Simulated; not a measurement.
# SH and CO on Mg(0001), hcp start, 2x2 cell: work function, bands and core levels, part 2 of 5

Aim: how the adsorbate changes the work function, the valence spectrum and the core levels in SH and CO on Mg(0001), hcp start, 2x2 cell.

DFT, PBE, plane-wave PAW, default files, scalar-relativistic.

So far, work function, upper face (eV): step 2 (the clean face) 3.76.

## (3) Relaxation

System of this step: Mg16HCSO. The cell holds 20 atoms: 1 O, 1 H, 1 S, 1 C and 16 Mg. Cell: a = 6.380 Å, b = 6.380 Å, c = 25.095 Å, α = 90.0°, β = 90.0°, γ = 60.0°. It derives from Mg. How the cell was made: adsorbate; added: SH; second: CO; site: hcp; coverage 0.25 monolayer; cell: 2x2; on one face. Regions: ad, 4 atoms (1 O, 1 H, 1 S and 1 C); L1, 4 atoms (4 Mg); L2, 4 atoms (4 Mg); L3, 4 atoms (4 Mg); rest, 4 atoms (4 Mg). Vacuum lies along c.

The cut or typed positions aren't at rest, and spectra shift with geometry, so the relaxation comes first. 8 atoms are held to stand for the bulk. A dipole correction cancels the field between unlike faces.

Contents of input.yaml:

```yaml
crystal:
  lattice:
    - [6.38, 0.0, 0.0]
    - [3.19, 5.5252420761, 0.0]
    - [0.0, 0.0, 25.095]
  atoms:
    - { symbol: O, position: [0.668243866, 0.666666667, 0.701135684] }
    - { symbol: H, position: [0.522142987, 0.333333333, 0.686790197] }
    - { symbol: S, position: [0.334053615, 0.333333333, 0.662881052] }
    - { symbol: C, position: [0.666795917, 0.666666667, 0.654911337] }
    - { symbol: Mg, position: [0.0, 0.0, 0.609085475] }
    - { symbol: Mg, position: [0.5, 0.0, 0.609085475] }
    - { symbol: Mg, position: [0.0, 0.5, 0.609085475] }
    - { symbol: Mg, position: [0.5, 0.5, 0.609085475] }
    - { symbol: Mg, position: [0.833333333, 0.333333333, 0.505678422] }
    - { symbol: Mg, position: [0.333333333, 0.333333333, 0.505678422] }
    - { symbol: Mg, position: [0.833333333, 0.833333333, 0.505678422] }
    - { symbol: Mg, position: [0.333333333, 0.833333333, 0.505678422] }
    - { symbol: Mg, position: [0.0, 0.0, 0.402271369] }
    - { symbol: Mg, position: [0.5, 0.0, 0.402271369] }
    - { symbol: Mg, position: [0.0, 0.5, 0.402271369] }
    - { symbol: Mg, position: [0.5, 0.5, 0.402271369] }
    - { symbol: Mg, position: [0.833333333, 0.333333333, 0.298864316] }
    - { symbol: Mg, position: [0.333333333, 0.333333333, 0.298864316] }
    - { symbol: Mg, position: [0.833333333, 0.833333333, 0.298864316] }
    - { symbol: Mg, position: [0.333333333, 0.833333333, 0.298864316] }
kpoints:
  mp_grid: { grid: [6, 6, 1] }
scf:
  occupations: { method: fermi_dirac, width: 0.05 }
  n_extra_bands: 16
hamiltonian:
  xc: pbe
  pseudopotentials: { kind: paw }
output:
  forces: true
  write_potential: true
  volumetric_format: []
efield:
  axis: 3
  dipole_correction: true
relax:
  f_tol: 0.03
  max_steps: 45
  constraints: [{ sites: [12, 13, 14, 15, 16, 17, 18, 19] }]
```

Command:

```sh
dft run input.yaml --threads 8 --pin off --max-ram 20480MiB --backend cpu --events-out ev --progress --plain --runs-dir out
```

Numbers of over 12 decimals in the logs are rounded to 6 here.

The program printed:

```text
[...]
Crystal: 20 atoms, lattice volume = 884.625 Å³
Basis set: ecut = 420 eV, 17351 PW (Γ), exchange–correlation on 90×90×360 points (8 copies of the dense FFT grid, shifted against one another)
Bands: 105, of which v1, the nominal top of the filled ones, is band 89 counted from 1 (88 counted from 0)
Symmetry: 1 space group operations
[...]
k-points: 20 of 36 (time reversal used)
[...]
SCF iter   1: F=—  HF=-32513.182152 eV  |F-HF|=—  |Δ(HF+E_count)|=         —  Δρ=3.87e-3  dr2=2.26e0  ethr=1.77e-3  p=-0.091 e·Å  D=-1.87e-2 V/Å  ΔV_dip=0.47 eV  dr2_dipole=1.12e0  V_vac-E_F(+/−)=4.16/3.69 eV  ⟨swp⟩=13.1  Hψ=11200  notcnv=0  defer=27
[...]
SCF iter   6: F=-32513.091066 eV  HF=-32513.091061 eV  |F-HF|=5.28e-6  |Δ(HF+E_count)|=   4.43e-6  Δρ=1.72e-5  dr2=3.41e-6  ethr=1.27e-8  p=-0.033 e·Å  D=-6.72e-3 V/Å  ΔV_dip=0.17 eV  dr2_dipole=5.44e-7  V_vac-E_F(+/−)=3.85/3.68 eV  ⟨swp⟩=12.0  Hψ=18594  notcnv=0
SCF 1 converged in 6 iterations: F = -32513.091066 eV  dr2 = 3.41e-6
[...]
relax step   1: F+E_penalty+E_count = -32513.09106627 eV  Δ(F+E_penalty+E_count) = +0.000e0 eV  max|allowed force component| = 4.404e0 eV/Å  Δτ_max = 0.0000 Å  (6 SCF iters, dr2 threshold 2.25e-5 eV, accepted)
[...]
SCF iter   6: F=-32513.981344 eV  HF=-32513.981347 eV  |F-HF|=2.47e-6  |Δ(HF+E_count)|=   2.66e-5  Δρ=3.07e-5  dr2=1.28e-5  ethr=5.65e-8  p=-0.096 e·Å  D=-1.96e-2 V/Å  ΔV_dip=0.49 eV  dr2_dipole=1.59e-8  V_vac-E_F(+/−)=4.16/3.67 eV  ⟨swp⟩=10.2  Hψ=15423  notcnv=0
SCF 2 converged in 6 iterations: F = -32513.981344 eV  dr2 = 1.28e-5
relax step   2: F+E_penalty+E_count = -32513.98134433 eV  Δ(F+E_penalty+E_count) = -8.903e-1 eV  max|allowed force component| = 1.555e0 eV/Å  Δτ_max = 0.1947 Å  (6 SCF iters, dr2 threshold 1.00e-4 eV, accepted)
SCF iter   1: F=—  HF=-32514.345431 eV  |F-HF|=—  |Δ(HF+E_count)|=         —  Δρ=5.54e-3  dr2=2.47e-1  ethr=1.11e-3  p=-0.096 e·Å  D=-1.96e-2 V/Å  ΔV_dip=0.49 eV  dr2_dipole=1.02e-4  V_vac-E_F(+/−)=4.16/3.67 eV  ⟨swp⟩=5.0  Hψ=4858  notcnv=0  defer=94
[...]
SCF iter   5: F=-32514.302155 eV  HF=-32514.302157 eV  |F-HF|=1.60e-6  |Δ(HF+E_count)|=   6.57e-6  Δρ=4.37e-5  dr2=2.43e-5  ethr=5.65e-8  p=-0.124 e·Å  D=-2.53e-2 V/Å  ΔV_dip=0.63 eV  dr2_dipole=7.03e-7  V_vac-E_F(+/−)=4.29/3.66 eV  ⟨swp⟩=11.0  Hψ=16974  notcnv=0
SCF 3 converged in 5 iterations: F = -32514.302155 eV  dr2 = 2.43e-5
relax step   3: F+E_penalty+E_count = -32514.30215509 eV  Δ(F+E_penalty+E_count) = -3.208e-1 eV  max|allowed force component| = 9.843e-1 eV/Å  Δτ_max = 0.1949 Å  (5 SCF iters, dr2 threshold 1.00e-4 eV, accepted)
[... from here on, the SCF cycles and remarks between the steps are left out ...]
relax step   4: F+E_penalty+E_count = -32514.38713657 eV  Δ(F+E_penalty+E_count) = -8.498e-2 eV  max|allowed force component| = 6.372e-1 eV/Å  Δτ_max = 0.1949 Å  (5 SCF iters, dr2 threshold 1.00e-4 eV, accepted)
relax step   5: F+E_penalty+E_count = -32514.41172825 eV  Δ(F+E_penalty+E_count) = -2.459e-2 eV  max|allowed force component| = 1.841e-1 eV/Å  Δτ_max = 0.1931 Å  (5 SCF iters, dr2 threshold 1.00e-4 eV, accepted)
relax step   6: F+E_penalty+E_count = -32514.41489168 eV  Δ(F+E_penalty+E_count) = -3.163e-3 eV  max|allowed force component| = 1.903e-1 eV/Å  Δτ_max = 0.0439 Å  (5 SCF iters, dr2 threshold 2.83e-6 eV, accepted)
relax step   7: F+E_penalty+E_count = -32514.41984746 eV  Δ(F+E_penalty+E_count) = -4.956e-3 eV  max|allowed force component| = 7.784e-2 eV/Å  Δτ_max = 0.0791 Å  (6 SCF iters, dr2 threshold 3.02e-6 eV, accepted)
relax step   8: F+E_penalty+E_count = -32514.42127910 eV  Δ(F+E_penalty+E_count) = -1.432e-3 eV  max|allowed force component| = 3.013e-1 eV/Å  Δτ_max = 0.1449 Å  (6 SCF iters, dr2 threshold 1.01e-6 eV, accepted)
relax step   9: F+E_penalty+E_count = -32514.42556113 eV  Δ(F+E_penalty+E_count) = -4.282e-3 eV  max|allowed force component| = 1.228e-1 eV/Å  Δτ_max = 0.0567 Å  (5 SCF iters, dr2 threshold 1.52e-5 eV, accepted)
relax step  10: F+E_penalty+E_count = -32514.42826265 eV  Δ(F+E_penalty+E_count) = -2.702e-3 eV  max|allowed force component| = 4.360e-2 eV/Å  Δτ_max = 0.0959 Å  (5 SCF iters, dr2 threshold 2.51e-6 eV, accepted)
relax step  11: F+E_penalty+E_count = -32514.42756510 eV  Δ(F+E_penalty+E_count) = +6.975e-4 eV  max|allowed force component| = 3.023e-1 eV/Å  Δτ_max = 0.1952 Å  (7 SCF iters, rejected (line search))
relax step  12: F+E_penalty+E_count = -32514.42903607 eV  Δ(F+E_penalty+E_count) = -7.734e-4 eV  max|allowed force component| = 6.098e-2 eV/Å  Δτ_max = 0.0639 Å  (7 SCF iters, accepted)
relax step  13: F+E_penalty+E_count = -32514.43016315 eV  Δ(F+E_penalty+E_count) = -1.127e-3 eV  max|allowed force component| = 9.508e-2 eV/Å  Δτ_max = 0.0976 Å  (7 SCF iters, accepted)
relax step  14: F+E_penalty+E_count = -32514.43054410 eV  Δ(F+E_penalty+E_count) = -3.809e-4 eV  max|allowed force component| = 9.852e-2 eV/Å  Δτ_max = 0.0625 Å  (4 SCF iters, dr2 threshold 9.04e-6 eV, accepted)
relax step  15: F+E_penalty+E_count = -32514.43099884 eV  Δ(F+E_penalty+E_count) = -4.547e-4 eV  max|allowed force component| = 7.162e-2 eV/Å  Δτ_max = 0.0323 Å  (4 SCF iters, dr2 threshold 9.71e-6 eV, accepted)
relax step  16: F+E_penalty+E_count = -32514.43123935 eV  Δ(F+E_penalty+E_count) = -2.405e-4 eV  max|allowed force component| = 7.150e-3 eV/Å  Δτ_max = 0.0333 Å  (4 SCF iters, dr2 threshold 2.71e-6 eV, accepted)
[...]
SCF iter   3: F=-32514.431240 eV  HF=-32514.431240 eV  |F-HF|=3.78e-9  |Δ(HF+E_count)|=   6.77e-8  Δρ=1.51e-6  dr2=3.73e-8  ethr=5.65e-11  p=-0.070 e·Å  D=-1.44e-2 V/Å  ΔV_dip=0.36 eV  dr2_dipole=1.70e-11  V_vac-E_F(+/−)=4.01/3.65 eV  ⟨swp⟩=10.0  Hψ=13027  notcnv=0
SCF 17 converged in 3 iterations: F = -32514.431240 eV  dr2 = 3.73e-8
relax step  17: F+E_penalty+E_count = -32514.43123967 eV  Δ(F+E_penalty+E_count) = -3.157e-7 eV  max|allowed force component| = 7.849e-3 eV/Å  Δτ_max = 0.0000 Å  (3 SCF iters, accepted)
NSCF: frozen V_eff on 20 k-points
[...]
SCF converged after 3 iterations
Free energy (F): -32514.431240 eV
[...]
Internal energy: -32514.367541 eV  (E = F + TS)
E sigma→0 (E₀):  -32514.399390 eV
Entropy (-TS):   -0.063699 eV (-3.185 meV/atom)
Fermi energy:    0.629170 eV
Dipole field:    D = -0.014375 V/Å  (p = -0.070274 e·Å, saw-weighted, corrected)
Work function:   Φ+ = 4.0083 eV   Φ− = 3.6475 eV
[...]
--- Forces (eV/Å), atoms counted from 1 ---
  atom   1  O      0.00408875    -0.00212042    -0.00300749
  atom   2  H      0.00000026    -0.00413523     0.00495213
  atom   3  S      0.00039733     0.00285954     0.00066321
  atom   4  C     -0.00575213     0.00784918     0.00298604
  atom   5  Mg     0.00604016     0.00660995     0.00004005
  atom   6  Mg    -0.00082794    -0.00663336    -0.00245293
  atom   7  Mg    -0.00505410    -0.00314154    -0.00052457
  atom   8  Mg     0.00137937     0.00099305    -0.00200301
  atom   9  Mg    -0.00136049    -0.00156000     0.00170199
  atom  10  Mg    -0.00159304    -0.00171144    -0.00297436
  atom  11  Mg     0.00039451    -0.00047851     0.00030375
  atom  12  Mg    -0.00174036    -0.00220333    -0.00090615
  atom  13  Mg     0.00010527    -0.00083998    -0.02302617
  atom  14  Mg     0.00585615    -0.00469663     0.02862472
  atom  15  Mg    -0.00149448     0.00500683     0.04788123
  atom  16  Mg     0.00601852     0.00088580     0.02745688
  atom  17  Mg    -0.00576842     0.03998720    -0.02664596
  atom  18  Mg     0.00325013    -0.00011751    -0.00776709
  atom  19  Mg    -0.03608414    -0.01603955    -0.02638737
  atom  20  Mg     0.03223563    -0.02052964    -0.01892773
  max |Σ_I F_I| component: 9.10e-5 eV/Å
--- Band table (eV; the first three rows and the last of 20) ---
  k-point 0: bands = [... 85 lower, -0.5175, -0.4576, -0.4492, -0.1331, 0.2106, 0.5875, 0.6214, 0.9933, ... 12 higher]
  k-point 1: bands = [... 85 lower, -0.3210, -0.1470, 0.0728, 0.3094, 0.4053, 0.7469, 0.8747, 1.0443, ... 12 higher]
  k-point 2: bands = [... 85 lower, -0.1225, 0.2528, 0.5573, 0.7810, 0.8437, 1.1530, 1.2753, 1.7063, ... 12 higher]
  k-point 19: bands = [... 85 lower, -0.2524, 0.0163, 0.6707, 0.8573, 1.4501, 1.7183, 1.7821, 1.9011, ... 12 higher]
--- Relaxed structure (17 steps of the walk, 16 accepted, 0 SCFs on fresh bases) ---
  F+E_penalty+E_count = -32514.43123967 eV   max|allowed force component| = 7.849e-3 eV/Å
  atoms:
    - { symbol: O, position: [0.678498, 0.658515, 0.715895] }
    - { symbol: H, position: [0.462682, 0.279997, 0.725666] }
    - { symbol: S, position: [0.361075, 0.320823, 0.676058] }
    - { symbol: C, position: [0.691939, 0.653399, 0.668931] }
    - { symbol: Mg, position: [0.00970371, -0.0037181, 0.603693] }
    - { symbol: Mg, position: [0.513681, -0.013229, 0.608146] }
    - { symbol: Mg, position: [-0.00303582, 0.502911, 0.606518] }
    - { symbol: Mg, position: [0.512656, 0.500913, 0.607681] }
    - { symbol: Mg, position: [0.834639, 0.334183, 0.504448] }
    - { symbol: Mg, position: [0.335644, 0.332595, 0.505176] }
    - { symbol: Mg, position: [0.834665, 0.832564, 0.504562] }
    - { symbol: Mg, position: [0.340886, 0.830207, 0.504464] }
    - { symbol: Mg, position: [0.0, 0.0, 0.402271369] }
    - { symbol: Mg, position: [0.5, 0.0, 0.402271369] }
    - { symbol: Mg, position: [0.0, 0.5, 0.402271369] }
    - { symbol: Mg, position: [0.500000, 0.5, 0.402271369] }
    - { symbol: Mg, position: [0.833333, 0.333333333, 0.298864316] }
    - { symbol: Mg, position: [0.333333, 0.333333333, 0.298864316] }
    - { symbol: Mg, position: [0.833333, 0.833333, 0.298864316] }
    - { symbol: Mg, position: [0.333333333, 0.833333, 0.298864316] }
```

Wall time 1.7 min (8 threads of AMD EPYC 9R45, shared host); peak memory 4.1 GiB.

This run has no spin polarisation although its electron count is odd.

The steps of the relaxation:

```tsv
step	energy less that of the first step (eV)	largest force component (eV/Å)
1	0.0000	4.4044
2	-0.8903	1.5547
3	-1.2111	0.9843
4	-1.2961	0.6372
5	-1.3207	0.1841
6	-1.3238	0.1903
7	-1.3288	0.0778
8	-1.3302	0.3013
9	-1.3345	0.1228
10	-1.3372	0.0436
11	-1.3365	0.3023
12	-1.3380	0.0610
13	-1.3391	0.0951
14	-1.3395	0.0985
15	-1.3399	0.0716
16	-1.3402	0.0072
17	-1.3402	0.0078
```

Relaxation step 11 was tried and not accepted.

The atoms that moved most (Å):

```tsv
atom	dx	dy	dz	length
H2	-0.550	-0.295	0.976	1.158
C4	0.118	-0.073	0.352	0.378
O1	0.039	-0.045	0.370	0.375
S3	0.132	-0.069	0.331	0.363
Mg5	0.050	-0.021	-0.135	0.146
Mg8	0.084	0.005	-0.035	0.091
Mg6	0.045	-0.073	-0.024	0.089
Mg7	-0.010	0.016	-0.064	0.067
```

Numbers from this step:

```yaml
free_energy: -32514.4312 eV
energy_at_zero_smearing: -32514.3994 eV
smearing_term_ts: 0.06370 eV
fermi_energy: 0.6292 eV
symmetry_operations: 1
work_function_upper_face: 4.008 eV
work_function_lower_face: 3.647 eV
```

The relaxation ends 67 meV an atom lower, with a largest force component of 0.0078 eV/Å on the free atoms. For the work function, upper face, step 2 gave 3.76 eV; this run, with 20 atoms, gives 4.01 eV (+7 %).

[end of part 2 of 5]

[Logs are printed without paths, hosts, clocks, repeated set-up lines and the standing remarks that a program may print on its own settings, such as how far it seeks lower states.]

[Hosts, paths, dates, database ids (printed as entryN), source tags and the programs' standing remarks are cut or masked in the printed files.]

[Maps of the electrostatic potential energy from the program leave out the sawtooth potential of an applied field or a dipole correction, so their vacuum need not be flat; work functions include it.]
